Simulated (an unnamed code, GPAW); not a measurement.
# Geometry or basis: what sets the conductance of nonane-1,9-dithiol between two Pd chains, part 2 of 4

How well does nonane-1,9-dithiol between two Pd chains conduct once its atoms have relaxed, and how much do cheaper levels lose?

GPAW 26.7.0 and the unnamed code; unnamed-code plane waves; relaxation of the junction with the lead ends held (the session's first sound run).

So far. Step 2 (Relaxation): The relaxation lowered the energy of the cell by 3.19 eV.

## (3) Plane waves, PBE

A plane-wave run comes first: its basis does not favour the atoms, so it serves as the reference for the orbital bases.

This step: unnamed-code plane waves; Landauer transmission by layers, zero bias (unnamed code).

File input.yaml:

```yaml
crystal:
  lattice:
    - [16.5202955951, 0.0, 0.0]
    - [0.0, 10.7631987154, 0.0]
    - [0.0, 0.0, 50.0383984392]
  atoms:
    - { symbol: Pd, position: [0.5, 0.5, 0.0249808155] }
    - { symbol: Pd, position: [0.5, 0.5, 0.0749424465] }
    - { symbol: Pd, position: [0.5, 0.5, 0.1249040776] }
    - { symbol: Pd, position: [0.5, 0.5, 0.1748657086] }
    - { symbol: Pd, position: [0.5, 0.5, 0.2248273396] }
    - { symbol: Pd, position: [0.5, 0.5, 0.2747889706] }
    - { symbol: Pd, position: [0.5214589622, 0.6201825328, 0.3193911862] }
    - { symbol: Pd, position: [0.4346235466, 0.4232406854, 0.3191368353] }
    - { symbol: S, position: [0.4534547062, 0.5461933686, 0.3554817051] }
    - { symbol: H, position: [0.5834627808, 0.491551059, 0.3756018007] }
    - { symbol: H, position: [0.510295465, 0.372461033, 0.3802903096] }
    - { symbol: C, position: [0.5203786016, 0.4731603673, 0.3811752581] }
    - { symbol: C, position: [0.5012717337, 0.5249731911, 0.4091584429] }
    - { symbol: H, position: [0.5086994009, 0.6266728142, 0.4088908441] }
    - { symbol: H, position: [0.4373747121, 0.5069186084, 0.4140394057] }
    - { symbol: H, position: [0.6203206484, 0.4788527895, 0.4233668873] }
    - { symbol: H, position: [0.5467832629, 0.3680716508, 0.4320671653] }
    - { symbol: C, position: [0.5576783584, 0.4689353776, 0.4306290519] }
    - { symbol: C, position: [0.553506282, 0.5269911387, 0.4589258177] }
    - { symbol: H, position: [0.548408544, 0.62884252, 0.4570812986] }
    - { symbol: H, position: [0.4267952086, 0.5004543459, 0.4686851696] }
    - { symbol: H, position: [0.6123853676, 0.5100317059, 0.4685783021] }
    - { symbol: H, position: [0.4896921796, 0.3769475132, 0.4786776806] }
    - { symbol: C, position: [0.4862159141, 0.4792093021, 0.4775646226] }
    - { symbol: C, position: [0.4880794391, 0.5332570015, 0.5062563336] }
    - { symbol: H, position: [0.4948418213, 0.6350766687, 0.5049779829] }
    - { symbol: H, position: [0.4286416293, 0.5170399167, 0.5155965095] }
    - { symbol: H, position: [0.6133735155, 0.4891871195, 0.5141259898] }
    - { symbol: H, position: [0.5451320321, 0.3809503288, 0.5276105721] }
    - { symbol: C, position: [0.5549238549, 0.4813101365, 0.5245658586] }
    - { symbol: C, position: [0.5651023724, 0.5465852062, 0.5520288757] }
    - { symbol: H, position: [0.5532151512, 0.6467028733, 0.549641751] }
    - { symbol: H, position: [0.4480802002, 0.5021278805, 0.5708855054] }
    - { symbol: H, position: [0.628811634, 0.5391363836, 0.558212892] }
    - { symbol: H, position: [0.528231363, 0.3988958499, 0.579501696] }
    - { symbol: C, position: [0.51313237, 0.496260504, 0.5752018024] }
    - { symbol: S, position: [0.5351141978, 0.5913798502, 0.6052428074] }
    - { symbol: Pd, position: [0.4654702261, 0.5371198074, 0.6405941413] }
    - { symbol: Pd, position: [0.5539541724, 0.4672907071, 0.6788650299] }
    - { symbol: Pd, position: [0.5, 0.5, 0.7252110294] }
    - { symbol: Pd, position: [0.5, 0.5, 0.7751726604] }
    - { symbol: Pd, position: [0.5, 0.5, 0.8251342914] }
    - { symbol: Pd, position: [0.5, 0.5, 0.8750959224] }
    - { symbol: Pd, position: [0.5, 0.5, 0.9250575535] }
    - { symbol: Pd, position: [0.5, 0.5, 0.9750191845] }
kpoints:
  mp_grid: { grid: [1, 1, 2] }
hamiltonian:
  xc: pbe
scf:
  occupations: { method: fermi_dirac, width: 0.1 }
output:
  transmission:
    leads: [[0, 1]]
    e_range: [-2, 2]
    de: 0.025
    kmesh: [1, 1]
    reduced_basis: true
  write_potential: true
  write_density: true
  volumetric_format: npy
  elf: true
```

Started as:

```
$ dft run input.yaml --threads 4 --pin off --max-ram 8192MiB --backend cpu --events-out ev --progress --plain --runs-dir out
```

Numbers of over 12 decimals in the logs are rounded to 6 here.

Log:

```text
Engine: dft, aarch64-unknown-linux-gnu
Pseudopotentials: kind: paw
Pseudopotential: Pd, paw, valence charge 18, recommended cutoff 420 eV (normal), Pd.paw
Pseudopotential: S, paw, valence charge 6, recommended cutoff 420 eV (normal), S.paw
Pseudopotential: H, paw, valence charge 1, recommended cutoff 420 eV (normal), H.paw
Pseudopotential: C, paw, valence charge 4, recommended cutoff 420 eV (normal), C.paw
Functional definition: PBE
  parameter kappa = 0.804
  parameter beta = 0.066725
  exchange = pbe_x(kappa = kappa, mu = beta*pi^2/3)
  correlation = pbe_c(beta = beta)
Error: memory limit exceeded: the `scf loop` phase needs 8.71 GiB against the run's memory maximum of 8.00 GiB; largest carriers: eigensolver slots 2.34 GiB, projector tables 1.67 GiB, wavefunctions 1.15 GiB, iteration grids 0.79 GiB, ion tables 0.76 GiB; wavefunction blocks cannot be spilled: output.elf is not yet supported with spilled wavefunction blocks
with nothing else changed it takes a maximum of at least 8.71 GiB, with nothing to spare, and 9.59 GiB leaves up to a tenth: --max-ram 9.59GiB where that set the maximum, else more of the term that did, and with no share typed, where 9.59 GiB is over 0.88 of the host's memory or its container's limit, a share of 0.88 or more that holds the maximum too (--max-ram-frac F), where one does; The budget is ten elevenths of [...]
```

Wall time 6.5 s (4 threads of Arm Neoverse N1, shared host); peak memory 0.61 GiB.

The program refused the input before any cycle.

The program's message: “Error: memory limit exceeded: the `scf loop` phase needs 8.71 GiB against the run's memory maximum of 8.00 GiB; largest carriers: eigensolver slots 2.34 GiB, projector tables 1.67 GiB, wavefunctions 1 …”

## (4) Double-zeta polarised basis

The script solves lead and junction separately, takes H and S in the orbital basis, and joins semi-infinite leads through their self-energies; the dzp basis is the working standard.

This step: GPAW LCAO, PAW setups; Landauer transmission from Green's functions with principal layers (ASE), zero bias (GPAW 26.7.0).

File run.py:

```python
import json
import numpy as np
from ase import Atoms
from ase.transport.calculators import TransportCalculator
from gpaw import GPAW, FermiDirac
from gpaw.lcao.tools import get_lcao_hamiltonian
from scipy.linalg import eigh

# The junction with lead layers at both ends, along the third cell vector
device = Atoms(
    ['Pd', 'Pd', 'Pd', 'Pd', 'Pd', 'Pd', 'Pd', 'Pd', 'S', 'H', 'H', 'C', 'C', 'H', 'H', 'H', 'H', 'C', 'C', 'H', 'H', 'H', 'H', 'C', 'C', 'H', 'H', 'H', 'H', 'C', 'C', 'H', 'H', 'H', 'H', 'C', 'S', 'Pd', 'Pd', 'Pd', 'Pd', 'Pd', 'Pd', 'Pd', 'Pd'],
    positions=[
        [8.26015, 5.38160, 1.25000],
        [8.26015, 5.38160, 3.75000],
        [8.26015, 5.38160, 6.25000],
        [8.26015, 5.38160, 8.75000],
        [8.26015, 5.38160, 11.25000],
        [8.26015, 5.38160, 13.75000],
        [8.61466, 6.67515, 15.98182],
        [7.18011, 4.55542, 15.96910],
        [7.49121, 5.87879, 17.78774],
        [9.63898, 5.29066, 18.79451],
        [8.43023, 4.00887, 19.02912],
        [8.59681, 5.09272, 19.07340],
        [8.28116, 5.65039, 20.47363],
        [8.40386, 6.74500, 20.46024],
        [7.22556, 5.45607, 20.71787],
        [10.24788, 5.15399, 21.18460],
        [9.03302, 3.96163, 21.61995],
        [9.21301, 5.04724, 21.54799],
        [9.14409, 5.67211, 22.96391],
        [9.05987, 6.76836, 22.87162],
        [7.05078, 5.38649, 23.45226],
        [10.11679, 5.48957, 23.44691],
        [8.08986, 4.05716, 23.95226],
        [8.03243, 5.15782, 23.89657],
        [8.06322, 5.73955, 25.33226],
        [8.17493, 6.83546, 25.26829],
        [7.08129, 5.56500, 25.79962],
        [10.13311, 5.26522, 25.72604],
        [9.00574, 4.10024, 26.40079],
        [9.16751, 5.18044, 26.24844],
        [9.33566, 5.88301, 27.62264],
        [9.13928, 6.96059, 27.50319],
        [7.40242, 5.40450, 28.56620],
        [10.38815, 5.80283, 27.93208],
        [8.72654, 4.29340, 28.99734],
        [8.47710, 5.34135, 28.78218],
        [8.84024, 6.36514, 30.28538],
        [7.68971, 5.78113, 32.05430],
        [9.15149, 5.02954, 33.96932],
        [8.26015, 5.38160, 36.28840],
        [8.26015, 5.38160, 38.78840],
        [8.26015, 5.38160, 41.28840],
        [8.26015, 5.38160, 43.78840],
        [8.26015, 5.38160, 46.28840],
        [8.26015, 5.38160, 48.78840]],
    cell=[[16.5203, 0.0, 0.0], [0.0, 10.7632, 0.0], [0.0, 0.0, 50.0384]],
    pbc=True)

# One principal layer of the lead: the first 5 atoms of the device
lead = Atoms(
    ['Pd', 'Pd', 'Pd', 'Pd', 'Pd'],
    positions=[
        [8.26015, 5.38160, 1.25000],
        [8.26015, 5.38160, 3.75000],
        [8.26015, 5.38160, 6.25000],
        [8.26015, 5.38160, 8.75000],
        [8.26015, 5.38160, 11.25000]],
    cell=[[16.5203, 0.0, 0.0], [0.0, 10.7632, 0.0], [0.0, 0.0, 12.5]],
    pbc=True)

settings = dict(mode='lcao', basis='dzp', xc='PBE', h=0.2,
                occupations=FermiDirac(0.1), maxiter=250,
                mixer=dict(beta=0.1, nmaxold=8, weight=100.0),
                convergence=dict(density=0.0001))
energies = np.arange(-2, 2 + 1e-9, 0.025)
eta = 0.0001
n1, n2 = 1, 1
# k and -k transmit alike, so half of the mesh across the current serves
mesh = [(i, j) for i in range(n1) for j in range(n2) if (i, j) <= (-i % n1, -j % n2)]
weights = np.array([1 if (i, j) == (-i % n1, -j % n2) else 2 for i, j in mesh]) / (n1 * n2)

# [... helper functions left out ...]
fermi_lead = ground_state(lead, (1, 1, 9), 'lead.txt')
fermi_device = ground_state(device, (1, 1, 2), 'device.txt')
# [... loop over the mesh left out, but for ...]
        # Shift the lead onto the potential of the device's first layer
        shift = ((H[:, 0, 0] - H0[:, 0, 0]) / S0[0, 0]).real.mean()
# [...]
kT = 8.617333e-5 * 300
bias = [0.1, 0.2, 0.5, 1.0, 1.5, 2.0]
# [... integrals and printing left out ...]
```

Started as:

```
$ OMP_NUM_THREADS=1 OPENBLAS_NUM_THREADS=1 python run.py
```

Log:

```text
basis functions: device 665, principal layer 135
Fermi level: lead -4.5901 eV, device -4.2712 eV; lead shifted by -0.0039 eV
largest coupling past the next layer 1.07e-04 eV, largest misfit of the first layer 0.194 eV
  E-E_F (eV)   T (one spin)  [channel counts left out]
    -2.000    6.2375e-07
    -1.975    6.8858e-07
    -1.950    7.8037e-07
    -1.925    8.8541e-07
    -1.900    9.9465e-07
    -1.875    1.0984e-06
    -1.850    1.1926e-06
    -1.825    1.2753e-06
    -1.800    1.3516e-06
    -1.775    1.4380e-06
    -1.750    1.5689e-06
    -1.725    1.8040e-06
    -1.700    2.2430e-06
    -1.675    3.0536e-06
    -1.650    4.5352e-06
    -1.625    7.2475e-06
[...]
1.825    4.4849e-06
     1.850    4.4140e-06
     1.875    4.3452e-06
     1.900    4.2783e-06
     1.925    4.2134e-06
     1.950    4.1504e-06
     1.975    4.0892e-06
     2.000    4.0299e-06
conductance at 300 K: 1.8146e-05 G0 a cell; thermopower 25.31 uV/K
current from the zero-bias T(E) at 0.1 V: 0.00014283 uA
current from the zero-bias T(E) at 0.2 V: 0.00029686 uA
current from the zero-bias T(E) at 0.5 V: 0.00071512 uA
current from the zero-bias T(E) at 1.0 V: 0.0011574 uA
current from the zero-bias T(E) at 1.5 V: 0.0015356 uA
current from the zero-bias T(E) at 2.0 V: 0.0027661 uA
```

This step gave:

```
conductance                                    : 1.81e-5 G₀
largest coupling past the next principal layer : 1.07e-4 eV
largest misfit of the first principal layer    : 0.1938 eV
shift that aligns the lead                     : -0.003939 eV
basis functions of the junction                : 665
basis functions of a principal layer           : 135
transmission at the Fermi level (one spin)     : 1.74e-5
```

One spin. The transmission, zone mean by energy, zero at the Fermi level:

```
energy (eV)  transmission, zone mean
     -2.000                   6.2e-7
     -1.900                   9.9e-7
     -1.800                   1.4e-6
     -1.700                   2.2e-6
     -1.600                   1.2e-5
     -1.500                   4.7e-5
     -1.400                   3.1e-5
     -1.300                   3.6e-5
     -1.250                   4.0e-5
     -1.200                   3.4e-5
     -1.100                   2.5e-5
     -1.000                   4.0e-5
     -0.900                   6.2e-5
     -0.850                   1.0e-4
     -0.800                   4.4e-5
     -0.700                   6.7e-6
     -0.600                   3.8e-6
     -0.500                   3.5e-6
     -0.400                   8.6e-6
     -0.300                   9.8e-6
     -0.200                   1.6e-5
     -0.125                   3.6e-5
     -0.100                   3.1e-5
      0.000                   1.7e-5
      0.100                   1.4e-5
      0.200                   1.5e-5
      0.300                   1.5e-5
      0.400                   1.5e-5
      0.500                   1.4e-5
      0.600                   1.3e-5
      0.700                   1.2e-5
      0.800                   1.1e-5
      0.900                   9.8e-6
      1.000                   8.8e-6
      1.100                   7.9e-6
      1.200                   7.2e-6
      1.300                   6.6e-6
      1.400                   6.1e-6
      1.500                   5.6e-6
      1.600                   5.2e-6
      1.700                   4.9e-6
      1.800                   4.6e-6
      1.900                   4.3e-6
      2.000                   4.0e-6
```

Not self-consistent under bias; the bias window is split evenly. Current through one cell, from the zero-bias transmission against bias:

```
bias (V)  current through one cell, from the zero-bias transmission (nA)
   0.100                                                           0.143
   0.200                                                           0.297
   0.500                                                           0.715
   1.000                                                            1.16
   1.500                                                            1.54
   2.000                                                            2.77
```

The transmission of the three most open eigenchannels by energy, zero at the Fermi level:

```csv
energy (eV),channel 1,channel 2,channel 3
-2.000,4.9e-7,1.3e-7,1.5e-9
-1.800,1.3e-6,9.4e-8,4.9e-10
-1.600,1.2e-5,1.7e-7,1.2e-11
-1.400,3.1e-5,9.6e-9,0
-1.200,3.3e-5,6.5e-7,0
-1.000,3.9e-5,8.6e-7,8.0e-10
-0.800,4.3e-5,7.9e-7,7.8e-10
-0.600,2.7e-6,1.1e-6,5.4e-9
-0.400,5.2e-6,3.4e-6,2.3e-9
-0.200,1.2e-5,3.9e-6,7.4e-10
0.000,1.6e-5,1.2e-6,3.1e-10
0.200,1.5e-5,0,0
0.400,1.5e-5,0,0
0.600,1.3e-5,0,0
0.800,1.1e-5,0,0
1.000,8.8e-6,0,0
1.200,7.2e-6,0,0
1.400,6.1e-6,0,0
1.600,5.2e-6,0,0
1.800,4.6e-6,0,0
2.000,4.0e-6,0,0
```

Couplings past the next layer reach 1.1e-4 eV, small enough to drop; the matrix elements of the cell's first layer differ from the bulk lead's by up to 0.19 eV. That layer keeps its own values in the calculation, and only beyond it is the lead taken as perfect. The Fermi levels of lead and junction count from different zeros of potential, one for each periodic cell; with both set to zero, the small remaining shift is what aligns them. By hand: G = 1.81e-5 × 77.48 μS = 0.00141 μS, a resistance of 7.1e5 kΩ; at 0.1 V a linear junction would pass 1.4e-4 μA, and the integral over the bias window gives 1.4e-4 μA.

## (5) GPAW, szp: basis = "szp(dzp)"

The second zeta is dropped, the polarisation orbitals stay.

run.py, as its differences from that of step 4:

```diff
@@ -72,3 +72,3 @@
 
-settings = dict(mode='lcao', basis='dzp', xc='PBE', h=0.2,
+settings = dict(mode='lcao', basis='szp(dzp)', xc='PBE', h=0.2,
                 occupations=FermiDirac(0.1), maxiter=250,
```

Log:

```text
basis functions: device 411, principal layer 75
Fermi level: lead -4.7488 eV, device -4.5976 eV; lead shifted by -0.0003 eV
largest coupling past the next layer 1.09e-04 eV, largest misfit of the first layer 0.156 eV
  E-E_F (eV)   T (one spin)  [channel counts left out]
    -2.000    4.1504e-06
    -1.975    4.2136e-06
    -1.950    4.3304e-06
    -1.925    4.5023e-06
    -1.900    4.7292e-06
    -1.875    5.0144e-06
    -1.850    5.3677e-06
    -1.825    5.8219e-06
    -1.800    6.4558e-06
    -1.775    7.4317e-06
    -1.750    9.0575e-06
    -1.725    1.1899e-05
    -1.700    1.6934e-05
    -1.675    2.5346e-05
    -1.650    3.6161e-05
    -1.625    4.3077e-05
[...]
1.825    5.6064e-06
     1.850    5.5736e-06
     1.875    5.5431e-06
     1.900    5.5149e-06
     1.925    5.4890e-06
     1.950    5.4653e-06
     1.975    5.4439e-06
     2.000    5.4248e-06
conductance at 300 K: 1.2862e-05 G0 a cell; thermopower 17.52 uV/K
current from the zero-bias T(E) at 0.1 V: 9.994e-05 uA
current from the zero-bias T(E) at 0.2 V: 0.00020109 uA
current from the zero-bias T(E) at 0.5 V: 0.00043645 uA
current from the zero-bias T(E) at 1.0 V: 0.00064726 uA
current from the zero-bias T(E) at 1.5 V: 0.0009379 uA
current from the zero-bias T(E) at 2.0 V: 0.0013501 uA
```

Numbers from this step:

```yaml
conductance: 1.29e-5 G₀
largest_coupling_past_the_next_principal_layer: 1.09e-4 eV
largest_misfit_of_the_first_principal_layer: 0.1561 eV
shift_that_aligns_the_lead: -2.52e-4 eV
basis_functions_of_the_junction: 411
basis_functions_of_a_principal_layer: 75
transmission_at_the_fermi_level_one_spin: 1.29e-5
```

One spin. The transmission, zone mean by energy, zero at the Fermi level:

energy (eV), transmission, zone mean and a bar:
```
   -2.000    0.00000 ##
   -1.900    0.00000 ###
   -1.800    0.00001 ####
   -1.700    0.00002 ###########
   -1.625    0.00004 ##############################
   -1.600    0.00004 ############################
   -1.500    0.00003 ###################
   -1.425    0.00003 #######################
   -1.400    0.00003 #####################
   -1.300    0.00001 #####
   -1.200    0.00000 ##
   -1.100    0.00000 ##
   -1.000    0.00001 ####
   -0.900    0.00002 ###########
   -0.800    0.00001 ########
   -0.725    0.00002 ##############
   -0.700    0.00001 #######
   -0.600    0.00000 #
   -0.500    0.00000 #
   -0.400    0.00000 
   -0.300    0.00000 
   -0.200    0.00001 #####
   -0.125    0.00002 ############
   -0.100    0.00002 ############
    0.000    0.00001 #########
    0.100    0.00001 #######
    0.200    0.00001 ######
    0.300    0.00001 ######
    0.400    0.00001 ######
    0.500    0.00001 ######
    0.600    0.00001 ######
    0.700    0.00001 ######
    0.800    0.00001 ######
    0.900    0.00001 ######
    1.000    0.00001 #####
    1.100    0.00001 #####
    1.200    0.00001 #####
    1.300    0.00001 ####
    1.400    0.00001 ####
    1.500    0.00001 ####
    1.600    0.00001 ####
    1.700    0.00001 ####
    1.800    0.00001 ####
    1.900    0.00001 ###
    2.000    0.00001 ###
```

Not self-consistent under bias; the bias window is split evenly. Table of current through one cell, from the zero-bias transmission by bias:

| bias (V) | current through one cell, from the zero-bias transmission (nA) |
| --- | --- |
| 0.100 | 0.0999 |
| 0.200 | 0.201 |
| 0.500 | 0.436 |
| 1.000 | 0.647 |
| 1.500 | 0.938 |
| 2.000 | 1.35 |

Table of transmission of the three most open eigenchannels by energy, zero at the Fermi level:

| energy (eV) | channel 1 | channel 2 | channel 3 |
| --- | --- | --- | --- |
| -2.000 | 4.1e-6 | 1.2e-8 | 2.2e-12 |
| -1.900 | 4.7e-6 | 1.3e-8 | 3.2e-12 |
| -1.800 | 6.4e-6 | 2.2e-8 | 7.5e-12 |
| -1.700 | 1.7e-5 | 3.6e-8 | 3.1e-11 |
| -1.600 | 4.0e-5 | 2.8e-8 | 1.4e-11 |
| -1.500 | 2.7e-5 | 6.4e-10 | 0 |
| -1.400 | 3.1e-5 | 1.2e-8 | 0 |
| -1.300 | 7.1e-6 | 7.1e-8 | 0 |
| -1.200 | 3.1e-6 | 1.5e-7 | 7.1e-12 |
| -1.100 | 3.3e-6 | 2.0e-7 | 6.4e-11 |
| -1.000 | 6.5e-6 | 2.4e-7 | 1.4e-10 |
| -0.900 | 1.5e-5 | 5.4e-7 | 3.1e-10 |
| -0.800 | 1.0e-5 | 1.4e-6 | 6.2e-10 |
| -0.700 | 9.4e-6 | 9.0e-7 | 7.6e-10 |
| -0.600 | 1.9e-6 | 3.9e-7 | 3.7e-9 |
| -0.500 | 1.3e-6 | 6.4e-7 | 2.2e-12 |
| -0.400 | 4.2e-7 | 2.7e-7 | 2.6e-10 |
| -0.300 | 5.3e-7 | 1.6e-7 | 2.1e-11 |
| -0.200 | 5.1e-6 | 2.5e-6 | 7.2e-10 |
| -0.100 | 1.4e-5 | 4.2e-6 | 3.3e-10 |
| 0.000 | 1.2e-5 | 6.0e-7 | 1.0e-10 |
| 0.100 | 1.0e-5 | 0 | 0 |
| 0.200 | 9.5e-6 | 0 | 0 |
| 0.300 | 9.4e-6 | 0 | 0 |
| 0.400 | 9.5e-6 | 0 | 0 |
| 0.500 | 9.7e-6 | 0 | 0 |
| 0.600 | 9.7e-6 | 0 | 0 |
| 0.700 | 9.5e-6 | 0 | 0 |
| 0.800 | 9.2e-6 | 0 | 0 |
| 0.900 | 8.7e-6 | 0 | 0 |
| 1.000 | 8.2e-6 | 0 | 0 |
| 1.100 | 7.7e-6 | 0 | 0 |
| 1.200 | 7.3e-6 | 0 | 0 |
| 1.300 | 6.9e-6 | 0 | 0 |
| 1.400 | 6.6e-6 | 0 | 0 |
| 1.500 | 6.3e-6 | 0 | 0 |
| 1.600 | 6.0e-6 | 0 | 0 |
| 1.700 | 5.8e-6 | 0 | 0 |
| 1.800 | 5.6e-6 | 0 | 0 |
| 1.900 | 5.5e-6 | 0 | 0 |
| 2.000 | 5.4e-6 | 0 | 0 |

The conductance, 1.3e-5 G₀, lies 29 % below that of the dzp run.

(Continued in part 3 of 4.)

[Logs are printed without paths, hosts, clocks, repeated set-up lines and the standing remarks that a program may print on its own settings, such as how far it seeks lower states.]

[Hosts, paths, dates, database ids (printed as entryN), source tags and the programs' standing remarks are cut or masked in the printed files.]
